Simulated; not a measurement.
# Changed inputs in constrained RPA: MoCl2 (1T sheet), part 2 of 2

What does U in MoCl2 (1T sheet) depend on besides the window?

Constrained RPA on PBE, plane waves, PAW.

So far. Step 4 (Changed: 3×3×1 mesh): On the Mo t2g shell, screening brings the on-site interaction from 11.9 eV down to U = 3.83 eV. Step 6 (Changed: accuracy high): On the Mo t2g shell, screening brings the on-site interaction from 10.6 eV down to U = 3.02 eV.

**7. Changed: spin-orbit coupling, which the program doesn't serve**

This step: constrained RPA on PBE with spin-orbit coupling, plane waves, PAW.

Contents of input.yaml:

```yaml
crystal:
  lattice:
    - [0.0, 2.24745754, 2.24745754]
    - [2.24745754, -2.24745754, 0.0]
    - [17.38503569, 17.38503569, -17.38503569]
  atoms:
    - { symbol: Mo, position: [0.0, 0.0, 0.3180797022] }
    - { symbol: Cl, position: [0.3333333333, 0.6666666667, 0.3740515091] }
    - { symbol: Cl, position: [0.6666666667, 0.3333333333, 0.2621078953] }
  periodic: [true, true, false]
kpoints:
  mp_grid: { grid: [12, 12, 1] }
hamiltonian:
  xc: pbe
scf:
  occupations: { method: gaussian, width: 0.08 }
  n_extra_bands: 19
  max_iter: 150
  lower_state_search: "off"
magnetization:
  noncollinear: true
  spin_orbit: true
output:
  crpa:
    kmesh: [6, 6, 1]
    target_bands: [v2, c1]
    projections: [{ species: Mo, l: d, shell: 4, orbitals: [dxz, dyz, dxy] }]
```

Run with:

```
$ dft run input.yaml --threads 8 --pin off --max-ram 14745MiB --backend cpu --events-out ev --progress --plain --runs-dir out
```

Numbers of over 12 decimals in the logs are rounded to 6 here.

Output:

```text
Error: output.crpa with magnetization.noncollinear: true — the cRPA pipeline runs scalar-band solve channels only (unpolarised or collinear) — spinor oscillator elements are not implemented; use a collinear or unpolarised deck, or drop the output.crpa: request
```

Run time: 0.02 s. Hardware: 8 threads of Arm Neoverse V2, shared host; peak memory 0.033 GiB.

The input was rejected at the start.

The program's message: “Error: output.crpa with magnetization.noncollinear: true — the cRPA pipeline runs scalar-band solve channels only (unpolarised or collinear) — spinor oscillator elements are not implemented; use a col …”

The fault put into this input: spin-orbit coupling, which the program doesn't serve.

**8. Changed: potentials**

This step: constrained RPA on PBE, plane waves, PAW.

Edit input.yaml of step 7 so:

```diff
@@ -14,2 +14,3 @@
   xc: pbe
+  pseudopotentials: { kind: paw, source: dft }
 scf:
@@ -19,5 +20,2 @@
   lower_state_search: "off"
-magnetization:
-  noncollinear: true
-  spin_orbit: true
 output:
```

Output:

```text
[...]
Crystal: 3 atoms, lattice volume = 263.439 Å³
Basis set: ecut = 660 eV, 10291 PW (Γ)
Bands: 33, of which v1, the nominal top of the filled ones, is band 14 counted from 1 (13 counted from 0)
Symmetry: 12 space group operations
[...]
k-points: 19 of 144
[...]
the weakly bound empty levels are not read free of the cell's end (no_gap_told)
[...]
χ-basis size per q: N_G = 855..981
[...]
Site 0, 4D, 3 of 5 d orbitals (Wannier functions 1, 2, 3; wannier90's mr 2, 3, 5):
      screened: U = 3.0204 eV, U' = 2.4650 eV, J = 0.2535 eV
      screened, to within: U = 9.8e-3 eV, U' = 9.8e-3 eV, J = 7.4e-4 eV
      bare: V = 10.6097 eV, V' = 9.7953 eV, J = 0.3788 eV
[...]
[key lines of the parts left out:]
SCF converged after 8 iterations
Free energy (F): -7116.976904 eV
Fermi energy:    -3.939352 eV
```

Run time: 57 s. Hardware: 8 threads; peak memory 3.7 GiB; 7.1 min of CPU time.

This step gave:

* U: 3.020 eV
* U prime (inter-orbital): 2.465 eV
* J: 0.2535 eV
* bare V: 10.61 eV
* bare J: 0.3788 eV
* stated bound on U: 0.009748 eV
* U over bare V: 0.2847
* electrons in the window: 4.000
* head of the constrained inverse dielectric matrix: 0.6538
* least eigenvalue of the projection's overlap: 0.4769
* target functions: 3
* bands in the sums: 30
* width of the target bands: 4.144 eV
* weight of the projected orbitals in the window: 0.8315

On the Mo t2g shell, screening brings the on-site interaction from 10.6 eV down to U = 3.02 eV.

**9. Changed: PBEsol**

This step: constrained RPA on PBEsol, plane waves, PAW.

Edit input.yaml of step 8 so:

```diff
@@ -13,4 +13,3 @@
 hamiltonian:
-  xc: pbe
-  pseudopotentials: { kind: paw, source: dft }
+  xc: pbesol
 scf:
```

Output:

```text
[...]
Crystal: 3 atoms, lattice volume = 263.439 Å³
Basis set: ecut = 420 eV, 5213 PW (Γ)
Bands: 33, of which v1, the nominal top of the filled ones, is band 14 counted from 1 (13 counted from 0)
Symmetry: 12 space group operations
[...]
k-points: 19 of 144
[...]
the weakly bound empty levels are not read free of the cell's end (no_gap_told)
[...]
χ-basis size per q: N_G = 855..981
[...]
Site 0, 4D, 3 of 5 d orbitals (Wannier functions 1, 2, 3; wannier90's mr 2, 3, 5):
      screened: U = 2.8369 eV, U' = 2.3061 eV, J = 0.2412 eV
      screened, to within: U = 6.1e-3 eV, U' = 6.1e-3 eV, J = 4.6e-4 eV
      bare: V = 10.3064 eV, V' = 9.5211 eV, J = 0.3633 eV
[...]
[key lines of the parts left out:]
SCF converged after 7 iterations
Free energy (F): -7020.687850 eV
Fermi energy:    -3.953225 eV
```

Elapsed: 28 s, on 8 threads; peak memory 2.3 GiB.

Numbers from this step:

* U: 2.837 eV
* U prime (inter-orbital): 2.306 eV
* J: 0.2412 eV
* bare V: 10.31 eV
* bare J: 0.3633 eV
* stated bound on U: 0.006078 eV
* U over bare V: 0.2753
* electrons in the window: 4.000
* head of the constrained inverse dielectric matrix: 0.6420
* least eigenvalue of the projection's overlap: 0.4036
* target functions: 3
* bands in the sums: 30
* width of the target bands: 4.198 eV
* weight of the projected orbitals in the window: 0.8286

On the Mo t2g shell, screening brings the on-site interaction from 10.3 eV down to U = 2.84 eV.

**10. Side by side**

Times are wall times on 8 threads of Arm Neoverse V2, shared host, good to a factor of about two.

```tsv
run	bare V (eV)	U (eV)	J (eV)	bound on U (eV)	width (eV)	time
target window	10.61	3.021	0.254	0.0069	4.14	30 s
9×9×1 mesh	10.70	3.113	0.260	0.0076	4.14	79 s
3×3×1 mesh	11.90	3.834	0.304	0.0108	4.14	10 s
accuracy high	10.61	3.022	0.254	0.0008	4.14	42 s
potentials	10.61	3.020	0.254	0.0097	4.14	57 s
PBEsol	10.31	2.837	0.241	0.0061	4.20	28 s
```

**11. Results**

* target window: U 3.02 eV, J 0.25 eV
* 9×9×1 mesh: U 3.11 eV, J 0.26 eV
* 3×3×1 mesh: U 3.83 eV, J 0.30 eV
* accuracy high: U 3.02 eV, J 0.25 eV
* potentials: U 3.02 eV, J 0.25 eV
* PBEsol: U 2.84 eV, J 0.24 eV

In words: 9×9×1 mesh moves U by +0.09 eV at 2.6 times the time. 3×3×1 mesh moves U by +0.81 eV at 0.33 times the time. Accuracy high moves U by +0.001 eV (within the solver's bounds, for the mean over orbitals). Potentials moves U by −0.0005 eV (within the solver's bounds, for the mean over orbitals). PBEsol moves U by −0.18 eV. The printed bound covers the solver alone, not the mesh. The parent state is non-magnetic and the interaction static (zero frequency); U depends on the window and the orbitals, so it belongs to this model alone.

[Paths, hosts, dates, memory and timing lines, banners, echoed tables and standing remarks are left out of the program output.]

[Logs are printed without paths, hosts, clocks, repeated set-up lines and the standing remarks that a program may print on its own settings, such as how far it seeks lower states.]

[Runs of the session that timed out or met a known fault of the program may be left out.]

[Hosts, paths, dates, database ids (printed as entryN), source tags and the programs' standing remarks are cut or masked in the printed files.]
